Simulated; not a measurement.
# Slab bands of 3 layers of Li on Au(111), part 2 of 3

Wanted: the bands of 3 layers of Li on Au(111), and its levels against the vacuum.

Plane-wave DFT, PBEsol, built-in PAW (the session's first sound run).

So far, work function, upper face (eV): step 2 (relaxation) 3.61.

### 3. Bands and layer weights

Projections on the atoms tell how each level spreads over the atomic layers. In a slab this thin or layered, weight on the outer layers doesn't make a level a surface state.

input.yaml reads:

```yaml
crystal:
  lattice:
    - [2.8849956672, 0.0, 0.0]
    - [1.4424978336, 2.4984795376, 0.0]
    - [0.0, 0.0, 41.5558909829]
  atoms:
    - { symbol: Au, position: [0.6666666667, 0.6666666667, 0.2162435556] }
    - { symbol: Au, position: [0.0, 0.0, 0.273453879] }
    - { symbol: Au, position: [0.3333333333, 0.3333333333, 0.3299454752] }
    - { symbol: Au, position: [0.6666666667, 0.6666666667, 0.3866303168] }
    - { symbol: Au, position: [0.0, 0.0, 0.4433151584] }
    - { symbol: Au, position: [0.3333333333, 0.3333333333, 0.5] }
    - { symbol: Au, position: [0.6666666667, 0.6666666667, 0.5568237992] }
    - { symbol: Au, position: [0.0, 0.0, 0.6152335652] }
    - { symbol: Li, position: [0.3333333333, 0.3333333333, 0.6648458664] }
    - { symbol: Li, position: [0.6666666667, 0.6666666667, 0.7275000772] }
    - { symbol: Li, position: [0.0, 0.0, 0.7861896273] }
kpoints:
  mp_grid: { grid: [18, 18, 1] }
  band_path:
    path: [[0, 0, 0], [0.5, 0, 0], [0.66666667, 0.33333333, 0], [0, 0, 0]]
    npoints: 24
hamiltonian:
  xc: pbesol
scf:
  occupations: { method: fermi_dirac, width: 0.05 }
  convergence: { dr2_threshold: 1.0e-09 }
efield:
  axis: 3
  dipole_correction: true
  ramp_position: 0.97
  ramp_width: 0.06
output:
  fatbands: true
  dos: { projected: true, e_range: [-8, 5] }
  write_potential: true
  write_density: true
  volumetric_format: npy
  elf: true
```

Run with:

```bash
dft run input.yaml --threads 4 --pin off --max-ram 12288MiB --backend cpu --events-out ev --progress --plain --runs-dir out
```

Numbers of over 12 decimals in the logs are rounded to 6 here.

The log of the run:

```text
[...]
Crystal: 11 atoms, lattice volume = 299.539 Å³
Basis set: ecut = 420 eV, 5851 PW (Γ)
Bands: 97, of which v1, the nominal top of the filled ones, is band 81 counted from 1 (80 counted from 0)
Symmetry: 6 space group operations
[...]
k-points: 37 of 324 (time reversal used)
[...]
SCF iter   1: F=—  HF=-104665.524752 eV  |F-HF|=—  |Δ(HF+E_count)|=         —  Δρ=5.30e-3  dr2=1.46e0  ethr=1.77e-3  p=0.057 e·Å  D=3.45e-2 V/Å  ΔV_dip=-1.43 eV  dr2_dipole=7.73e-1  V_vac-E_F(+/−)=3.28/4.71 eV  ⟨swp⟩=7.3  Hψ=14566  notcnv=0  defer=135
[...]
SCF iter  12: F=-104665.469831 eV  HF=-104665.469831 eV  |F-HF|=1.02e-10  |Δ(HF+E_count)|=   1.70e-9  Δρ=2.73e-7  dr2=7.43e-10  ethr=1.00e-12  p=0.068 e·Å  D=4.14e-2 V/Å  ΔV_dip=-1.72 eV  dr2_dipole=7.92e-12  V_vac-E_F(+/−)=3.60/5.32 eV  ⟨swp⟩=14.3  Hψ=14313  notcnv=0
SCF 1 converged in 12 iterations: F = -104665.469831 eV  dr2 = 7.43e-10
[...]
NSCF: frozen V_eff on 73 k-points
efield: sawtooth ramp at fractional position 0.9700 (kept from the solve that this one continues, or follows in the run), width 0.0600; the density the first Hamiltonian is built on has a dipole p = 0.068 e·Å; the dipole correction subtracts the counter field D = 4.14e-2 V/Å, which shifts the + side's vacuum level by -1.72 eV against the − side's; the planar-averaged density in the ramp window peaks in size at 6.2e-6 e/Å³
[...]
SCF converged after 12 iterations
Free energy (F): -104665.469831 eV
[...]
Internal energy: -104665.431744 eV  (E = F + TS)
E sigma→0 (E₀):  -104665.450787 eV
Entropy (-TS):   -0.038087 eV (-3.462 meV/atom)
Fermi energy:    7.932873 eV
Dipole field:    D = 0.041367 V/Å  (p = 0.068477 e·Å, saw-weighted, corrected)
Work function:   Φ+ = 3.5976 eV   Φ− = 5.3166 eV
[...]
--- Band table (eV; the first three rows and the last of 37) ---
  k-point 0: bands = [... 77 lower, 5.5295, 5.5295, 5.8141, 5.8141, 5.8665, 5.9946, 5.9946, 6.6510, ... 12 higher]
  k-point 1: bands = [... 77 lower, 5.4352, 5.5334, 5.6871, 5.8187, 5.9224, 5.9999, 6.2941, 7.0122, ... 12 higher]
  k-point 2: bands = [... 77 lower, 5.4335, 5.5426, 5.8306, 5.8433, 6.0146, 6.2307, 6.7827, 7.6067, ... 12 higher]
  k-point 36: bands = [... 77 lower, 10.3305, 10.5052, 10.5222, 10.5682, 10.6390, 10.6965, 10.9372, 11.0237, ... 12 higher]
```

Elapsed: 2.6 min, on 4 threads of Arm Neoverse V1, shared host; peak memory 1.9 GiB.

The column dr2 measures how far the density is from self-consistency, as an energy; F and HF (Harris–Foulkes) agree once it is small.

Numbers from this step:

```
energy at zero smearing        : -104665.4508 eV
work function, upper face      : 3.598 eV
work function, lower face      : 5.317 eV
dipole along the normal        : 0.06848 e·Å
step between the vacuum levels : -1.719 eV
```

The density of states has structure finer than the step of the table below, so its rows give means over 0.25 eV, whole bins alone (the curve runs from -8 to 2 eV). Peaks (eV: height): -5.300: 27.5, -4.710: 23.4, -4.510: 26.3, -4.380: 33.6, -3.240: 21.3, -2.100: 27.1, -1.970: 22.7.

The density of states by energy, zero at the Fermi level; means over each step:

| energy (eV) | density of states (states/eV a cell) |
| --- | --- |
| -7.75 | 1.50 |
| -7.50 | 2.00 |
| -7.25 | 3.85 |
| -7.00 | 5.94 |
| -6.75 | 8.92 |
| -6.50 | 12.9 |
| -6.25 | 13.0 |
| -6.00 | 13.4 |
| -5.75 | 10.1 |
| -5.50 | 12.2 |
| -5.25 | 16.5 |
| -5.00 | 16.0 |
| -4.75 | 17.7 |
| -4.50 | 22.9 |
| -4.25 | 21.3 |
| -4.00 | 15.9 |
| -3.75 | 13.9 |
| -3.50 | 16.3 |
| -3.25 | 17.7 |
| -3.00 | 16.1 |
| -2.75 | 14.5 |
| -2.50 | 15.1 |
| -2.25 | 16.9 |
| -2.00 | 21.3 |
| -1.75 | 12.1 |
| -1.50 | 4.21 |
| -1.25 | 3.24 |
| -1.00 | 3.32 |
| -0.75 | 3.36 |
| -0.50 | 3.33 |
| -0.25 | 3.65 |
| 0.00 | 3.82 |
| 0.25 | 3.93 |
| 0.50 | 3.86 |
| 0.75 | 3.86 |
| 1.00 | 3.68 |
| 1.25 | 3.71 |
| 1.50 | 3.30 |
| 1.75 | 3.51 |

Projected DOS per atom over height of the atomic layer and energy from the Fermi level. Layers: Au Au Au Au Au Au Au Au Li Li Li from below.

Ten even steps from '0' (0.00 states/eV) to '9' (3.20 states/eV), each cell a mean:
```
00000000000
00000000000
00000000000
00000000001
00000000001
00000000001
00000000001
21111100000
67766652000
86455664000
85454465000
74656567000
74455547000
87766668000
57778879000
45666557000
34344445000
46444454000
15555554000
13333331000
01111110000
00000000000
```
Columns: height of the atomic layer (Å) from 8.99 to 32.7 (not evenly spaced); rows upwards: energy from the Fermi level (eV) from -7.96 to 1.95.

Shares of the projected weight; 11 atomic layers. Electronic bands along the path, in eV, zero at the Fermi level:

| point | band 78 | band 79 | band 80 | band 81 | band 82 | band 83 | band 84 | band 85 |
| --- | --- | --- | --- | --- | --- | --- | --- | --- |
| Γ | -2.40 | -2.40 | -2.12 | -2.12 | -2.07 | -1.94 | -1.94 | -1.28 |
| halfway | -2.25 | -2.06 | -1.86 | -1.84 | -1.10 | -0.67 | 0.20 | 0.94 |
| M | 0.28 | 0.48 | 0.86 | 0.95 | 1.03 | 1.08 | 1.12 | 1.37 |
| halfway | 1.24 | 1.34 | 1.46 | 1.58 | 1.71 | 1.92 | 2.22 | 2.56 |
| K | 2.40 | 2.57 | 2.59 | 2.64 | 2.71 | 2.76 | 3.00 | 3.09 |
| halfway | -2.09 | -2.03 | -1.86 | -1.37 | -0.67 | -0.23 | 0.68 | 1.39 |
| Γ | -2.40 | -2.40 | -2.12 | -2.12 | -2.07 | -1.94 | -1.94 | -1.28 |

Of the projections kept (top two layers, bottom two layers, interior), the largest for each band there; the rest of the weight can lie on other orbitals:

| point | band 78 | band 79 | band 80 | band 81 | band 82 | band 83 | band 84 | band 85 |
| --- | --- | --- | --- | --- | --- | --- | --- | --- |
| Γ | interior 0.76 | interior 0.76 | interior 0.67 | interior 0.67 | interior 0.49 | interior 0.54 | interior 0.54 | top two layers 0.63 |
| M | interior 0.51 | interior 0.88 | interior 0.84 | top two layers 0.53 | interior 0.63 | interior 0.98 | interior 0.72 | bottom two layers 0.70 |
| K | interior 0.96 | interior 0.72 | interior 0.98 | top two layers 0.82 | interior 0.78 | interior 0.47 | interior 0.97 | bottom two layers 0.57 |
| Γ | interior 0.76 | interior 0.76 | interior 0.67 | interior 0.67 | interior 0.49 | interior 0.54 | interior 0.54 | top two layers 0.63 |

Surface states, by row:

| point | level (eV from the Fermi level) | share on the top two layers | share on the bottom two layers |
| --- | --- | --- | --- |
| Γ | -1.282 | 0.6348 | 0.1072 |
| M | -1.417 | 0 | 0.9903 |
| M | 1.369 | 4.49e-6 | 0.6956 |

Valence density in the ca plane at fractional y = 0.000, with atoms of Au and Li within 0.2 Å of it. It is the smooth field of the valence electrons, not physical close to the nuclei.

Values in units of 1e0 e/Å³, 5 rows by 16 columns, each cell a mean:
```
4.5 0.3 0.3 0.1 0.3 0.2 4.2 5.9 0.3 0.1 0.1 0.1 0.1 0.4 1.7 0.0
0.7 0.4 0.8 0.3 0.8 0.4 0.7 0.9 0.1 0.1 0.1 0.1 0.1 0.1 0.1 0.0
0.3 0.5 1.3 0.4 1.3 0.5 0.2 0.3 0.1 0.1 0.1 0.1 0.1 0.1 0.1 0.0
1.5 0.3 0.5 0.2 0.5 0.3 1.4 1.9 0.2 0.1 0.1 0.1 0.1 0.1 0.1 0.0
5.9 0.3 0.2 0.1 0.2 0.2 5.4 7.7 0.3 0.1 0.1 0.1 0.1 0.7 3.1 0.0
```
Columns run along c (16.0 Å, from fractional 0.45 to 0.83 of the cell), rows up along a (2.9 Å). Atoms in or near the plane, at fractional coordinates: Au at (0.62, 0.00), Li at (0.79, 0.00).

Electrostatic potential energy in the ca plane at fractional y = 0.000, with atoms of Au and Li within 0.2 Å of it. With pseudopotentials it is smooth inside the atoms' cores, unlike the true potential.

Ten even steps from '0' (-40 eV) to '9' (11 eV), each cell a mean:
```
01699999999999998300028999999999999996336899
15899889999988999621269999999999999998778999
78998767999766899876789999999999999999999999
99998546898645799999999998999999899999999999
89998656899755799988899999999999899999999999
46899878999878899753579999999999999999888999
02799999999999998400048999999999999997557999
00699999999999998200028999999999999986225899
```
Columns run along c (16.0 Å, from fractional 0.45 to 0.83 of the cell; values clipped at the 3rd and 97th percentile), rows up along a (2.9 Å). Atoms in or near the plane, at fractional coordinates: Au at (0.62, 0.00), Li at (0.79, 0.00).

ELF in the ca plane at fractional y = 0.000, with atoms of Au and Li within 0.2 Å of it. It is the smooth field of the valence electrons, not physical close to the nuclei.

Ten even steps from '0' (0.21 × 1e-1) to '9' (9.86 × 1e-1), each cell a mean:
```
65321111111111112466643433467766555401893002
54212222111222212345433321256653235520110023
32112333212233211223323200036530013553212454
21112443212344321122222100025510002566666665
22112333212333221122222100035520003565444554
43212222111222211234433310146642124541000233
54211221111122112456543432356765445410551012
65321111101111112467643443467776555402995002
```
Columns run along c (16.0 Å, from fractional 0.45 to 0.83 of the cell), rows up along a (2.9 Å). Atoms in or near the plane, at fractional coordinates: Au at (0.62, 0.00), Li at (0.79, 0.00).

The work function of the upper face is 3.60 eV.

### 4. With spin-orbit coupling

This step: plane-wave DFT, PBE, fully relativistic PAW with spin-orbit coupling.

Heavy atoms split their bands by spin-orbit coupling, so the bands are run again with fully relativistic files.

input.yaml, the sections that differ from step 3:

```yaml
hamiltonian:
  xc: pbe
  pseudopotentials: { kind: paw_fr }
magnetization:
  noncollinear: true
  spin_orbit: true
scf:
  occupations: { method: fermi_dirac, width: 0.05 }
  convergence: { dr2_threshold: 1.0e-08 }
output:
  fatbands: true
  write_potential: true
  write_density: true
  volumetric_format: npy
kpoints:
  mp_grid: { grid: [18, 18, 1] }
  band_path:
    path: [[0, 0, 0], [0.5, 0, 0], [0.66666667, 0.33333333, 0], [0, 0, 0]]
    npoints: 14
# crystal, efield: as in step 3
```

The log of the run:

```text
[...]
non-collinear run that drives no moment, with spin-orbit: no starting moment large enough to seed its density (crystal.atoms[].spin), no starting occupations that ask for one, no magnetisation constraint and no magnetic field, so the semilocal B_xc is pinned to zero
Crystal: 11 atoms, lattice volume = 299.539 Å³
Basis set: ecut = 420 eV, 5851 PW (Γ)
Bands: 194, of which v1, the nominal top of the filled ones, is band 161 counted from 1 (160 counted from 0)
Symmetry: 6 space group operations + 6 with time reversal
[...]
k-points: 37 of 324 (time reversal used)
Projection manifold: j_resolved (fully-relativistic pseudo-atomic orbitals)
[...]
SCF iter   1: F=—  HF=-106114.753690 eV  |F-HF|=—  |Δ(HF+E_count)|=         —  Δρ=6.78e-2  dr2=4.41e2  dr2_m=0.00e0 (ungated)  ethr=3.10e-3  |M|=0.00e0 ∫|m|=0.00e0 μB  |m|>n=0.0e0 m-floor=0.0e0 τ_xc=0.0e0  β_m=1.00  p=0.000 e·Å  D=9.10e-7 V/Å  ΔV_dip=-0.00 eV  dr2_dipole=3.43e2  V_vac-E_F(+/−)=4.87/4.87 eV  ⟨swp⟩=11.5  Hψ=41148  notcnv=0  defer=379
[...]
spin=Noncollinear: LDOS preconditioning applied to the charge; magnetization (m_x, m_y, m_z) channels mix plain (no charge-response kernel on spin).
SCF iter   2: F=—  HF=-106110.689376 eV  |F-HF|=—  |Δ(HF+E_count)|=    4.06e0  Δρ=5.10e-2  dr2=7.97e0  dr2_m=0.00e0 (ungated)  ethr=3.10e-3  |M|=0.00e0 ∫|m|=0.00e0 μB  |m|>n=0.0e0 m-floor=0.0e0 τ_xc=0.0e0  β_m=0.63  p=0.049 e·Å  D=2.96e-2 V/Å  ΔV_dip=-1.23 eV  dr2_dipole=5.13e-3  V_vac-E_F(+/−)=4.11/5.35 eV  ⟨swp⟩=3.0  Hψ=15967  notcnv=0  defer=810
[...]
SCF iter  14: F=-106108.247684 eV  HF=-106108.247684 eV  |F-HF|=6.17e-9  |Δ(HF+E_count)|=   6.88e-9  Δρ=7.29e-7  dr2=6.12e-9  dr2_m=0.00e0 (ungated)  ethr=6.21e-12  |M|=0.00e0 ∫|m|=0.00e0 μB  |m|>n=0.0e0 m-floor=0.0e0 τ_xc=0.0e0  p=0.066 e·Å  D=3.97e-2 V/Å  ΔV_dip=-1.65 eV  dr2_dipole=8.38e-10  V_vac-E_F(+/−)=3.57/5.22 eV  ⟨swp⟩=13.6  Hψ=31420  notcnv=0
SCF 1 converged in 14 iterations: F = -106108.247684 eV  dr2 = 6.12e-9
[...]
SCF converged after 14 iterations
Magnetization: |M| = 0.0000 μB,  M = (+0.0000, +0.0000, +0.0000) μB
Absolute magnetization: 0.0000 μB (∫|m|)
  site 0: m = (+0.0000, +0.0000, +0.0000) μB, |m| = 0.0000 μB  (R = 1.19 Å)
  site 1: m = (+0.0000, +0.0000, +0.0000) μB, |m| = 0.0000 μB  (R = 1.19 Å)
  site 2: m = (+0.0000, +0.0000, +0.0000) μB, |m| = 0.0000 μB  (R = 1.19 Å)
  site 3: m = (+0.0000, +0.0000, +0.0000) μB, |m| = 0.0000 μB  (R = 1.19 Å)
  site 4: m = (+0.0000, +0.0000, +0.0000) μB, |m| = 0.0000 μB  (R = 1.19 Å)
  site 5: m = (+0.0000, +0.0000, +0.0000) μB, |m| = 0.0000 μB  (R = 1.19 Å)
  site 6: m = (+0.0000, +0.0000, +0.0000) μB, |m| = 0.0000 μB  (R = 1.19 Å)
  site 7: m = (+0.0000, +0.0000, +0.0000) μB, |m| = 0.0000 μB  (R = 1.09 Å)
  site 8: m = (+0.0000, +0.0000, +0.0000) μB, |m| = 0.0000 μB  (R = 1.09 Å)
  site 9: m = (+0.0000, +0.0000, +0.0000) μB, |m| = 0.0000 μB  (R = 1.19 Å)
  site 10: m = (+0.0000, +0.0000, +0.0000) μB, |m| = 0.0000 μB  (R = 1.19 Å)
Free energy (F): -106108.247684 eV
[...]
Internal energy: -106108.209560 eV  (E = F + TS)
E sigma→0 (E₀):  -106108.228622 eV
Entropy (-TS):   -0.038125 eV (-3.466 meV/atom)
Fermi energy:    8.086498 eV
Dipole field:    D = 0.039709 V/Å  (p = 0.065732 e·Å, saw-weighted, corrected)
Work function:   Φ+ = 3.5683 eV   Φ− = 5.2185 eV
[...]
--- Band table (eV; the first three rows and the last of 37) ---
  k-point 0: bands = [... 157 lower, 5.7479, 5.7644, 5.7644, 6.0402, 6.0402, 6.1190, 6.1190, 6.3014, ... 29 higher]
  k-point 1: bands = [... 157 lower, 5.8104, 5.8541, 5.8729, 6.0196, 6.0416, 6.1719, 6.1863, 6.3050, ... 29 higher]
  k-point 2: bands = [... 157 lower, 5.8178, 5.9654, 5.9673, 6.1015, 6.1249, 6.1714, 6.2520, 6.4646, ... 29 higher]
  k-point 36: bands = [... 157 lower, 10.6358, 10.6486, 10.6498, 10.7173, 10.7182, 10.7579, 10.7715, 10.8458, ... 29 higher]
```

It took 18 min on 4 threads; peak memory 6.3 GiB; 72 min of CPU time.

Numbers from this step:

* energy at zero smearing: -106108.2286 eV
* work function, upper face: 3.568 eV
* work function, lower face: 5.218 eV
* dipole along the normal: 0.06573 e·Å
* step between the vacuum levels: -1.650 eV

Shares of the projected weight; 11 atomic layers. Electronic bands along the path, in eV, zero at the Fermi level:

| point | band 159 | band 160 | band 161 | band 162 | band 163 | band 164 | band 165 | band 166 |
| --- | --- | --- | --- | --- | --- | --- | --- | --- |
| Γ | -2.32 | -2.32 | -2.05 | -2.05 | -1.97 | -1.97 | -1.79 | -1.79 |
| halfway | -1.90 | -1.89 | -1.67 | -1.66 | -1.07 | -1.06 | -0.64 | -0.64 |
| M | 0.78 | 0.78 | 0.86 | 0.86 | 0.96 | 0.96 | 1.02 | 1.02 |
| halfway | 1.42 | 1.44 | 1.55 | 1.57 | 1.69 | 1.70 | 1.86 | 1.91 |
| K | 2.56 | 2.56 | 2.63 | 2.63 | 2.67 | 2.69 | 2.76 | 2.76 |
| halfway | -1.80 | -1.78 | -1.29 | -1.26 | -0.65 | -0.64 | -0.22 | -0.21 |
| Γ | -2.32 | -2.32 | -2.05 | -2.05 | -1.97 | -1.97 | -1.79 | -1.79 |

Of the projections kept (top two layers, bottom two layers, interior), the largest for each band there; the rest of the weight can lie on other orbitals:

| point | band 159 | band 160 | band 161 | band 162 | band 163 | band 164 | band 165 | band 166 |
| --- | --- | --- | --- | --- | --- | --- | --- | --- |
| Γ | interior 0.66 | interior 0.66 | interior 0.79 | interior 0.79 | interior 0.43 | interior 0.43 | interior 0.71 | interior 0.71 |
| M | interior 0.91 | interior 0.91 | interior 0.64 | interior 0.64 | interior 0.54 | interior 0.54 | interior 0.91 | interior 0.91 |
| K | interior 0.98 | interior 0.98 | top two layers 0.63 | top two layers 0.72 | interior 0.74 | interior 0.78 | interior 0.50 | interior 0.47 |
| Γ | interior 0.66 | interior 0.66 | interior 0.79 | interior 0.79 | interior 0.43 | interior 0.43 | interior 0.71 | interior 0.71 |

Surface states, by row:

| point | level (eV from the Fermi level) | share on the top two layers | share on the bottom two layers |
| --- | --- | --- | --- |
| Γ | -1.307 | 0.6494 | 0.09993 |
| Γ | -1.307 | 0.6494 | 0.09993 |
| K | -2.85 | 0 | 0.9926 |
| M | 1.281 | 1.03e-5 | 0.6755 |
| M | 1.281 | 1.03e-5 | 0.6755 |

The work function of the upper face is 3.57 eV.

[end of part 2 of 3]

[Logs are printed without paths, hosts, clocks, repeated set-up lines and the standing remarks that a program may print on its own settings, such as how far it seeks lower states.]

[Hosts, paths, dates, database ids (printed as entryN), source tags and the programs' standing remarks are cut or masked in the printed files.]

[Maps of the electrostatic potential energy from the program leave out the sawtooth potential of an applied field or a dipole correction, so their vacuum need not be flat; planar profiles and work functions include it.]
